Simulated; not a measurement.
# Ca on Ir(111): change of the work function

How does one ordered layer of Ca (fcc site) change the work function of Ir(111), and what dipole does each adsorbate carry?

Calculated with an electronic-structure code; plane-wave DFT, PBEsol, built-in PAW.

## Step 1: The structure

The cell holds 4 atoms: 4 Ir. Its edges and angles: a = 2.715 Å, b = 2.715 Å, c = 24.651 Å, α = 90.0°, β = 90.0°, γ = 60.0°. Vacuum lies along c.

## Step 2: The clean slab

The bare slab comes first, as the zero from which every change is counted. The two lowest layers are held at bulk places and the upper ones relax. The dipole correction removes the false field that a one-sided slab makes across the periodic vacuum, so each face gets a flat vacuum level of its own.

Contents of input.yaml:

```yaml
crystal:
  lattice:
    - [2.7152900398, 0.0, 0.0]
    - [1.3576450199, 2.3515101531, 0.0]
    - [0.0, 0.0, 24.6510751011]
  atoms:
    - { symbol: Ir, position: [0.0, 0.0, 0.3650956383] }
    - { symbol: Ir, position: [0.3333333333, 0.3333333333, 0.4550318794] }
    - { symbol: Ir, position: [0.6666666667, 0.6666666667, 0.5449681206] }
    - { symbol: Ir, position: [0.0, 0.0, 0.6349043617] }
kpoints:
  mp_grid: { grid: [13, 13, 1] }
hamiltonian:
  xc: pbesol
scf:
  occupations: { method: fermi_dirac, width: 0.1 }
  convergence: { dr2_threshold: 1.0e-08 }
efield:
  axis: 3
  dipole_correction: true
  ramp_position: 0.97
  ramp_width: 0.06
relax:
  f_tol: 0.02
  max_steps: 60
  constraints: [{ sites: [0, 1] }]
output:
  write_potential: true
  write_density: true
  volumetric_format: npy
```

Started as:

```sh
dft run input.yaml --threads 4 --pin off --max-ram 6144MiB --backend cpu --events-out ev --progress --plain --runs-dir out
```

Numbers of over 12 decimals in the logs are rounded to 6 here.

Log:

```text
Engine: dft, aarch64-unknown-linux-gnu
Pseudopotentials: kind: paw
Pseudopotential: Ir, paw, valence charge 17, recommended cutoff 420 eV (normal), Ir.paw
Functional definition: PBEsol
  exchange = pbesol_x
  correlation = pbesol_c
Crystal: 4 atoms, lattice volume = 157.398 Å³
Basis set: ecut = 420 eV, 3101 PW (Γ), exchange–correlation on 40×40×360 points (8 copies of the dense FFT grid, shifted against one another)
Bands: 41, of which v1, the nominal top of the filled ones, is band 34 counted from 1 (33 counted from 0)
Symmetry: 6 space group operations
k-points: 21 of 169 (time reversal used)
Non-local potential: Ir, projectors of the file, l = 0: 3, l = 1: 2, l = 2: 2, l = 3: 1
PAW form: soft (Blöchl's): semilocal exchange-correlation on the pseudo side does not see the compensation charge
PAW frozen core: Ir, regenerated for the run's functional, and the local potential with it (the file was generated under x = pbe(κ = 0.804, μ = 0.219515), c = pbe(β = 0.066725))
PAW one-centre angular grid: Ir, 590 points (default); XC on 64 Gauss nodes
Initial density: superposition of atomic densities (neutral atoms: chi_scale 0, normalization atom), corrected by the library's trained network
Initial wavefunctions: pseudopotential atomic-orbital guess
Functional: x = pbesol(κ = 0.804, μ = 0.123457), c = pbesol(β = 0.046)
SCF iter   1: F=—  HF=-47194.067055 eV  |F-HF|=—  |Δ(HF+E_count)|=         —  Δρ=8.04e-3  dr2=5.03e-1  ethr=1.77e-3  p=0.000 e·Å  D=9.34e-15 V/Å  ΔV_dip=-0.00 eV  dr2_dipole=5.02e-7  V_vac-E_F(+/−)=5.31/5.31 eV  ⟨swp⟩=8.1  Hψ=4042  notcnv=0  defer=2
efield: sawtooth ramp at fractional position 0.9700 (set: `efield.ramp_position`, or a place that a band, a saddle search or an elastic batch's reference lends), width 0.0600; the density the first Hamiltonian is built on has a dipole p = 0.000 e·Å; the dipole correction subtracts the counter field D = 9.34e-15 V/Å, which shifts the + side's vacuum level by -0.00 eV against the − side's; the planar-averaged density in the ramp window peaks in size at 1.1e-5 e/Å³
preconditioner: auto → LDOS  [metal: Δε(μ)=0.055 eV  Ē_g=6.309 eV  σ=0.100 eV  W_gap=0.14  n_scr=18 (ndim 8)  ℏωp=17.8 eV  f_vac=0.579  D(μ)=4.55/eV (n_scr^D=16)  β→1.0]
SCF iter   2: F=—  HF=-47194.052839 eV  |F-HF|=—  |Δ(HF+E_count)|=   1.42e-2  Δρ=3.58e-3  dr2=2.08e-2  ethr=7.39e-4  p=0.000 e·Å  D=1.47e-5 V/Å  ΔV_dip=-0.00 eV  dr2_dipole=9.43e-7  V_vac-E_F(+/−)=5.57/5.57 eV  ⟨swp⟩=2.3  Hψ=1266  notcnv=0  defer=4
SCF iter   3: F=—  HF=-47194.048635 eV  |F-HF|=—  |Δ(HF+E_count)|=   4.20e-3  Δρ=1.77e-3  dr2=6.91e-3  ethr=3.05e-5  p=0.000 e·Å  D=4.10e-6 V/Å  ΔV_dip=-0.00 eV  dr2_dipole=9.41e-9  V_vac-E_F(+/−)=5.64/5.64 eV  ⟨swp⟩=3.7  Hψ=2116  notcnv=0  defer=4
SCF iter   4: F=—  HF=-47194.047051 eV  |F-HF|=—  |Δ(HF+E_count)|=   1.58e-3  Δρ=5.52e-4  dr2=5.65e-4  ethr=1.02e-5  p=0.000 e·Å  D=4.10e-6 V/Å  ΔV_dip=-0.00 eV  dr2_dipole=3.10e-9  V_vac-E_F(+/−)=5.62/5.62 eV  ⟨swp⟩=2.0  Hψ=1229  notcnv=0  defer=4
SCF iter   5: F=—  HF=-47194.046924 eV  |F-HF|=—  |Δ(HF+E_count)|=   1.27e-4  Δρ=9.64e-5  dr2=2.85e-5  ethr=8.31e-7  p=0.000 e·Å  D=3.21e-6 V/Å  ΔV_dip=-0.00 eV  dr2_dipole=4.06e-10  V_vac-E_F(+/−)=5.63/5.63 eV  ⟨swp⟩=2.8  Hψ=1799  notcnv=0  defer=4
SCF iter   6: F=—  HF=-47194.046916 eV  |F-HF|=—  |Δ(HF+E_count)|=   8.22e-6  Δρ=3.02e-5  dr2=2.61e-6  ethr=4.19e-8  p=0.000 e·Å  D=1.88e-6 V/Å  ΔV_dip=-0.00 eV  dr2_dipole=4.50e-11  V_vac-E_F(+/−)=5.63/5.63 eV  ⟨swp⟩=2.6  Hψ=1589  notcnv=0  defer=4
SCF iter   7: F=—  HF=-47194.046910 eV  |F-HF|=—  |Δ(HF+E_count)|=   5.89e-6  Δρ=1.30e-5  dr2=3.15e-7  ethr=3.84e-9  p=0.000 e·Å  D=6.30e-7 V/Å  ΔV_dip=-0.00 eV  dr2_dipole=7.59e-13  V_vac-E_F(+/−)=5.63/5.63 eV  ⟨swp⟩=2.6  Hψ=1417  notcnv=0  defer=4
SCF iter   8: F=—  HF=-47194.046910 eV  |F-HF|=—  |Δ(HF+E_count)|=   6.05e-9  Δρ=2.20e-6  dr2=1.12e-8  ethr=4.64e-10  p=0.000 e·Å  D=1.07e-7 V/Å  ΔV_dip=-0.00 eV  dr2_dipole=7.02e-13  V_vac-E_F(+/−)=5.63/5.63 eV  ⟨swp⟩=2.7  Hψ=1515  notcnv=0  defer=4
SCF iter   9: F=-47194.046910 eV  HF=-47194.046910 eV  |F-HF|=2.44e-9  |Δ(HF+E_count)|=   5.06e-8  Δρ=4.59e-7  dr2=2.59e-10  ethr=1.47e-11  p=0.000 e·Å  D=6.69e-8 V/Å  ΔV_dip=-0.00 eV  dr2_dipole=3.90e-14  V_vac-E_F(+/−)=5.63/5.63 eV  ⟨swp⟩=10.7  Hψ=6434  notcnv=0
SCF 1 converged in 9 iterations: F = -47194.046910 eV  dr2 = 2.59e-10
  greatest PAW one-centre occupation: 1.000 electrons in one spin orbital (limit 2), on the Ir atom at site 1 (counted from 0), in its partial waves of l = 0
relax step   1: F+E_penalty+E_count = -47194.04691042 eV  Δ(F+E_penalty+E_count) = +0.000e0 eV  max|allowed force component| = 5.906e-1 eV/Å  Δτ_max = 0.0000 Å  (9 SCF iters, accepted)
Initial density: handed on by an earlier stage of this run
Initial wavefunctions: those handed on with the density
iter 1 solved again at ethr=2.64e-3 eV; its pass at ethr=3.10e-3 eV (dr2=1.79e0 eV) is discarded
SCF iter   1: F=—  HF=-47194.067815 eV  |F-HF|=—  |Δ(HF+E_count)|=         —  Δρ=1.15e-2  dr2=1.71e0  ethr=2.64e-3  p=0.000 e·Å  D=1.99e-7 V/Å  ΔV_dip=-0.00 eV  dr2_dipole=6.71e-1  V_vac-E_F(+/−)=5.60/5.60 eV  ⟨swp⟩=1.0  Hψ=3529  notcnv=0  defer=1
efield: sawtooth ramp at fractional position 0.9700 (set: `efield.ramp_position`, or a place that a band, a saddle search or an elastic batch's reference lends), width 0.0600; the density the first Hamiltonian is built on has a dipole p = 0.000 e·Å; the dipole correction subtracts the counter field D = 1.99e-7 V/Å, which shifts the + side's vacuum level by -0.00 eV against the − side's; the planar-averaged density in the ramp window peaks in size at 4.0e-6 e/Å³
preconditioner: auto → LDOS  [metal: Δε(μ)=0.013 eV  Ē_g=6.507 eV  σ=0.100 eV  W_gap=0.03  n_scr=18 (ndim 8)  ℏωp=17.8 eV  f_vac=0.587  D(μ)=4.78/eV (n_scr^D=18)  β→1.0]
SCF iter   2: F=—  HF=-47194.046360 eV  |F-HF|=—  |Δ(HF+E_count)|=   2.15e-2  Δρ=3.36e-3  dr2=3.16e-2  ethr=2.52e-3  p=0.007 e·Å  D=7.64e-3 V/Å  ΔV_dip=-0.19 eV  dr2_dipole=2.17e-3  V_vac-E_F(+/−)=5.47/5.66 eV  ⟨swp⟩=2.0  Hψ=933  notcnv=0  defer=1
SCF iter   3: F=—  HF=-47194.039172 eV  |F-HF|=—  |Δ(HF+E_count)|=   7.19e-3  Δρ=2.12e-3  dr2=2.57e-2  ethr=4.65e-5  p=0.001 e·Å  D=1.62e-3 V/Å  ΔV_dip=-0.04 eV  dr2_dipole=6.60e-5  V_vac-E_F(+/−)=5.59/5.63 eV  ⟨swp⟩=2.6  Hψ=1803  notcnv=0  defer=3
SCF iter   4: F=—  HF=-47194.034535 eV  |F-HF|=—  |Δ(HF+E_count)|=   4.64e-3  Δρ=5.44e-4  dr2=1.12e-3  ethr=3.78e-5  p=0.003 e·Å  D=3.82e-3 V/Å  ΔV_dip=-0.09 eV  dr2_dipole=5.67e-5  V_vac-E_F(+/−)=5.54/5.64 eV  ⟨swp⟩=2.0  Hψ=1298  notcnv=0  defer=3
[...]
SCF iter   3: F=—  HF=-47194.075153 eV  |F-HF|=—  |Δ(HF+E_count)|=   4.68e-4  Δρ=1.38e-3  dr2=1.10e-2  ethr=3.72e-6  p=0.002 e·Å  D=2.05e-3 V/Å  ΔV_dip=-0.05 eV  dr2_dipole=8.58e-6  V_vac-E_F(+/−)=5.58/5.63 eV  ⟨swp⟩=3.0  Hψ=1986  notcnv=0  defer=4
SCF iter   4: F=—  HF=-47194.072925 eV  |F-HF|=—  |Δ(HF+E_count)|=   2.23e-3  Δρ=2.46e-4  dr2=2.64e-4  ethr=3.56e-6  p=0.001 e·Å  D=7.61e-4 V/Å  ΔV_dip=-0.02 eV  dr2_dipole=5.91e-7  V_vac-E_F(+/−)=5.61/5.63 eV  ⟨swp⟩=2.2  Hψ=1531  notcnv=0  defer=4
SCF iter   5: F=—  HF=-47194.072915 eV  |F-HF|=—  |Δ(HF+E_count)|=   9.84e-6  Δρ=9.77e-5  dr2=4.17e-5  ethr=8.53e-8  p=0.001 e·Å  D=1.05e-3 V/Å  ΔV_dip=-0.03 eV  dr2_dipole=1.23e-6  V_vac-E_F(+/−)=5.60/5.63 eV  ⟨swp⟩=3.0  Hψ=1946  notcnv=0  defer=4
SCF iter   6: F=—  HF=-47194.072896 eV  |F-HF|=—  |Δ(HF+E_count)|=   1.88e-5  Δρ=3.25e-5  dr2=3.01e-6  ethr=1.35e-8  p=0.001 e·Å  D=1.17e-3 V/Å  ΔV_dip=-0.03 eV  dr2_dipole=1.47e-8  V_vac-E_F(+/−)=5.60/5.63 eV  ⟨swp⟩=2.9  Hψ=1697  notcnv=0  defer=4
SCF iter   7: F=—  HF=-47194.072896 eV  |F-HF|=—  |Δ(HF+E_count)|=   5.12e-7  Δρ=1.04e-5  dr2=2.95e-7  ethr=9.74e-10  p=0.001 e·Å  D=1.23e-3 V/Å  ΔV_dip=-0.03 eV  dr2_dipole=7.25e-10  V_vac-E_F(+/−)=5.60/5.63 eV  ⟨swp⟩=2.9  Hψ=1830  notcnv=0  defer=4
SCF iter   8: F=—  HF=-47194.072897 eV  |F-HF|=—  |Δ(HF+E_count)|=   1.31e-7  Δρ=3.52e-6  dr2=6.39e-8  ethr=9.53e-11  p=0.001 e·Å  D=1.26e-3 V/Å  ΔV_dip=-0.03 eV  dr2_dipole=9.43e-10  V_vac-E_F(+/−)=5.60/5.63 eV  ⟨swp⟩=2.9  Hψ=1746  notcnv=0  defer=4
SCF iter   9: F=-47194.072897 eV  HF=-47194.072897 eV  |F-HF|=7.23e-9  |Δ(HF+E_count)|=   3.28e-8  Δρ=1.02e-6  dr2=2.87e-9  ethr=3.23e-12  p=0.001 e·Å  D=1.28e-3 V/Å  ΔV_dip=-0.03 eV  dr2_dipole=8.85e-11  V_vac-E_F(+/−)=5.60/5.63 eV  ⟨swp⟩=8.8  Hψ=6840  notcnv=0
SCF 3 converged in 9 iterations: F = -47194.072897 eV  dr2 = 2.87e-9
relax step   3: F+E_penalty+E_count = -47194.07289665 eV  Δ(F+E_penalty+E_count) = -2.599e-2 eV  max|allowed force component| = 5.787e-2 eV/Å  Δτ_max = 0.0942 Å  (9 SCF iters, accepted)
SCF iter   1: F=—  HF=-47194.073029 eV  |F-HF|=—  |Δ(HF+E_count)|=         —  Δρ=2.33e-4  dr2=8.69e-4  ethr=6.22e-6  p=0.001 e·Å  D=1.28e-3 V/Å  ΔV_dip=-0.03 eV  dr2_dipole=3.29e-4  V_vac-E_F(+/−)=5.60/5.63 eV  ⟨swp⟩=2.0  Hψ=1366  notcnv=0  defer=4
efield: sawtooth ramp at fractional position 0.9700 (set: `efield.ramp_position`, or a place that a band, a saddle search or an elastic batch's reference lends), width 0.0600; the density the first Hamiltonian is built on has a dipole p = 0.001 e·Å; the dipole correction subtracts the counter field D = 1.28e-3 V/Å, which shifts the + side's vacuum level by -0.03 eV against the − side's; the planar-averaged density in the ramp window peaks in size at 2.8e-6 e/Å³
preconditioner: auto → LDOS  [metal: Δε(μ)=0.042 eV  Ē_g=6.397 eV  σ=0.100 eV  W_gap=0.10  n_scr=18 (ndim 8)  ℏωp=17.8 eV  f_vac=0.584  D(μ)=4.73/eV (n_scr^D=18)  β→1.0]
SCF iter   2: F=—  HF=-47194.073031 eV  |F-HF|=—  |Δ(HF+E_count)|=   2.13e-6  Δρ=1.05e-4  dr2=4.89e-5  ethr=1.28e-6  p=0.001 e·Å  D=1.08e-3 V/Å  ΔV_dip=-0.03 eV  dr2_dipole=4.23e-6  V_vac-E_F(+/−)=5.60/5.63 eV  ⟨swp⟩=2.0  Hψ=1220  notcnv=0  defer=4
SCF iter   3: F=—  HF=-47194.073023 eV  |F-HF|=—  |Δ(HF+E_count)|=   7.39e-6  Δρ=7.13e-5  dr2=2.70e-5  ethr=7.18e-8  p=0.001 e·Å  D=1.23e-3 V/Å  ΔV_dip=-0.03 eV  dr2_dipole=5.70e-8  V_vac-E_F(+/−)=5.60/5.63 eV  ⟨swp⟩=2.8  Hψ=1745  notcnv=0  defer=4
SCF iter   4: F=—  HF=-47194.073015 eV  |F-HF|=—  |Δ(HF+E_count)|=   8.20e-6  Δρ=9.35e-6  dr2=5.64e-7  ethr=3.97e-8  p=0.001 e·Å  D=1.19e-3 V/Å  ΔV_dip=-0.03 eV  dr2_dipole=3.29e-10  V_vac-E_F(+/−)=5.60/5.63 eV  ⟨swp⟩=2.1  Hψ=1290  notcnv=0  defer=4
SCF iter   5: F=—  HF=-47194.073003 eV  |F-HF|=—  |Δ(HF+E_count)|=   1.18e-5  Δρ=4.46e-6  dr2=8.71e-8  ethr=8.29e-10  p=0.001 e·Å  D=1.20e-3 V/Å  ΔV_dip=-0.03 eV  dr2_dipole=4.40e-10  V_vac-E_F(+/−)=5.60/5.63 eV  ⟨swp⟩=2.3  Hψ=1414  notcnv=0  defer=4
SCF iter   6: F=-47194.073003 eV  HF=-47194.073003 eV  |F-HF|=8.50e-9  |Δ(HF+E_count)|=   4.66e-8  Δρ=1.11e-6  dr2=2.88e-9  ethr=1.47e-11  p=0.001 e·Å  D=1.20e-3 V/Å  ΔV_dip=-0.03 eV  dr2_dipole=3.32e-12  V_vac-E_F(+/−)=5.60/5.63 eV  ⟨swp⟩=9.4  Hψ=7029  notcnv=0
SCF 4 converged in 6 iterations: F = -47194.073003 eV  dr2 = 2.88e-9
relax step   4: F+E_penalty+E_count = -47194.07300344 eV  Δ(F+E_penalty+E_count) = -1.068e-4 eV  max|allowed force component| = 1.298e-2 eV/Å  Δτ_max = 0.0029 Å  (6 SCF iters, accepted)
NSCF: frozen V_eff on 21 k-points
the band table was solved once a step of the walk had ended and its energy, with any forces and stress, was formed, with the checks that follow a solve (4181 applications of the Hamiltonian). They found nothing against the state; the energy, forces and stress were not computed again (output.eigenvalues in the input reference)
WARN: The output density's exchange-correlation potential varies sharply where the density is thin. Do not read a vacuum level from v_tot or v_xc, or from such a field of the output density. On a cell that repeats whose density bears no net charge and no dipole along the vacuum's axis use v_es (v_loc + v_h of the components); under efield.dipole_correction with no amplitude use v_es + v_field, which holds any externa [...]
SCF converged after 6 iterations
Free energy (F): -47194.073003 eV
Harris-Foulkes:  -47194.073003 eV  (|F-HF|=8.50e-9)
Internal energy: -47193.919636 eV  (E = F + TS)
E sigma→0 (E₀):  -47193.996320 eV
Entropy (-TS):   -0.153367 eV (-38.342 meV/atom)
Fermi energy:    5.600726 eV
Dipole field:    D = 0.001201 V/Å  (p = 0.001044 e·Å, saw-weighted, corrected)
Work function:   Φ+ = 5.5994 eV   Φ− = 5.6290 eV
Levels:          The Fermi level and band energies are counted from a zero that moves with the ramp; work functions are not
--- Per-component energies (eV) ---
  E_band       = -1684.344646
  E_kinetic    = 2486.478940
  E_local      = -118826.254144  (includes V_loc(G=0)·N_el)
  E_nonlocal   = 304.604356
  E_hartree    = 58241.174777
  E_xc         = -1062.033026
  E_vxc        = -1193.482916  (∫ρ·V_xc dr)
  E_paw        = -36354.832308  (= ΣΔE_a)
  E_vpaw       = -938.043720  (= ΣTr[D̂ρ^β])
  E_aug_tail   = 0.000213  (compensation charges beyond the density's cutoff)
  E_efield     = 0.000001  (sawtooth field / dipole correction)
  E_vefield    = 0.002716  (∫n·V_field dr)
  E_ewald      = 48015.880416
  E_core_change = 1.061139  (= ΣΔE_core)
  E_smearing   = -0.153367  (= −TS)
  E_closure    = 0.000000  (closes the sum)
  Σ components = -47194.073003   (vs F -47194.073003, Δ=0.00e0)
--- Forces (eV/Å), atoms counted from 1 ---
  atom   1  Ir     0.00000000    -0.00000000     0.51173019
  atom   2  Ir    -0.00000000    -0.00000000    -0.50383035
  atom   3  Ir     0.00000000     0.00000000    -0.01298399
  atom   4  Ir    -0.00000000     0.00000000     0.00509283
  max |Σ_I F_I| component: 8.67e-6 eV/Å
--- Band table (eV; the first three rows and the last of 21) ---
  k-point 0: bands = [... 30 lower, 2.6954, 4.3725, 4.3725, 4.7380, 4.7380, 4.8798, 5.7197, 5.7197, ... 3 higher]
  k-point 1: bands = [... 30 lower, 2.8674, 4.1569, 4.2173, 4.3161, 4.7942, 4.8012, 5.1394, 5.7184, ... 3 higher]
  k-point 2: bands = [... 30 lower, 3.3509, 3.6025, 3.7823, 4.1134, 4.3466, 4.8376, 5.5913, 5.7152, ... 3 higher]
  k-point 20: bands = [... 30 lower, 4.2927, 4.3452, 5.3427, 5.9243, 6.0565, 6.2932, 10.4390, 11.5945, ... 3 higher]
--- Relaxed structure (4 steps of the walk, 3 accepted, 0 SCFs on fresh bases) ---
  F+E_penalty+E_count = -47194.07300344 eV   max|allowed force component| = 1.298e-2 eV/Å
  atoms:
    - { symbol: Ir, position: [0.0, 0.0, 0.365096] }
    - { symbol: Ir, position: [0.333333, 0.333333, 0.4550318794] }
    - { symbol: Ir, position: [0.666667, 0.666667, 0.543276] }
    - { symbol: Ir, position: [-4.30933068082433e-18, 0, 0.631202] }
```

Wall time 15 s (4 threads of Arm Neoverse V1, shared host); peak memory 0.48 GiB; 56 s of CPU time.

Step by step:

```
step  energy less that of the first step (eV)  largest force component (eV/Å)
   1                                   0.0000                          0.5906
   2                                   0.0126                          0.9144
   3                                  -0.0260                          0.0579
   4                                  -0.0261                          0.0130
```

Relaxation step 2 was tried and not accepted.

The run keeps the 6 symmetry operations that it works with, so distortions that break them were not tested.

The atoms that moved most (Å):

```
atom     dx     dy      dz  length
 Ir4  0.000  0.000  -0.091   0.091
 Ir3  0.000  0.000  -0.042   0.042
```

The relaxed structure:

```xyz
4
Lattice="2.7153 0.0000 0.0000 1.3576 2.3515 0.0000 0.0000 0.0000 24.6511" Properties=species:S:1:pos:R:3
Ir    0.0000    0.0000    9.0000
Ir    1.3576    0.7838   11.2170
Ir    2.7153    1.5677   13.3923
Ir    0.0000    0.0000   15.5598
```

This step gave:

| Quantity | Value |
| --- | --- |
| energy at zero smearing | -47193.9963 eV |
| work function, upper face | 5.599 eV |
| work function, lower face | 5.629 eV |
| dipole along the normal | 0.001044 e·Å |
| step between the vacuum levels | -0.02960 eV |

Running mean over 2.217 Å of the planar mean; the ramp of the sawtooth is left out. Electron's electrostatic potential energy less the Fermi level against z:

```
z (Å)  electron's electrostatic potential energy less the Fermi level (eV)
  3.5                                                                 5.63
  4.0                                                                 5.63
  4.5                                                                 5.63
  5.0                                                                 5.62
  5.5                                                                 5.61
  6.0                                                                 5.56
  6.5                                                                 5.33
  7.0                                                                 4.43
  7.5                                                                0.941
  8.0                                                                -5.36
  8.5                                                                -10.7
  9.0                                                                -12.6
  9.5                                                                -13.0
 10.0                                                                -13.2
 10.5                                                                -13.3
 11.0                                                                -13.5
 11.5                                                                -13.7
 12.0                                                                -14.0
 12.5                                                                -14.0
 13.0                                                                -13.8
 13.5                                                                -13.7
 14.0                                                                -13.9
 14.5                                                                -13.9
 15.0                                                                -13.5
 15.5                                                                -12.8
 16.0                                                                -11.2
 16.5                                                                -6.18
 17.0                                                                0.245
 17.5                                                                 4.15
 18.0                                                                 5.24
 18.5                                                                 5.51
 19.0                                                                 5.58
 19.5                                                                 5.59
 20.0                                                                 5.60
 20.5                                                                 5.60
 21.0                                                                 5.60
 21.5                                                                 5.60
```

The relaxation took 4 steps and lowered the energy by 0.026 eV; the largest force on the free atoms ends at 0.013 eV/Å.

The work function of the upper face is 5.60 eV.

[end of part 1 of 4]

[Logs are printed without paths, hosts, clocks, repeated set-up lines and the standing remarks that a program may print on its own settings, such as how far it seeks lower states.]

[Hosts, paths, dates, database ids (printed as entryN), source tags and the programs' standing remarks are cut or masked in the printed files.]

[Maps of the electrostatic potential energy from the program leave out the sawtooth potential of an applied field or a dipole correction, so their vacuum need not be flat; planar profiles and work functions include it.]
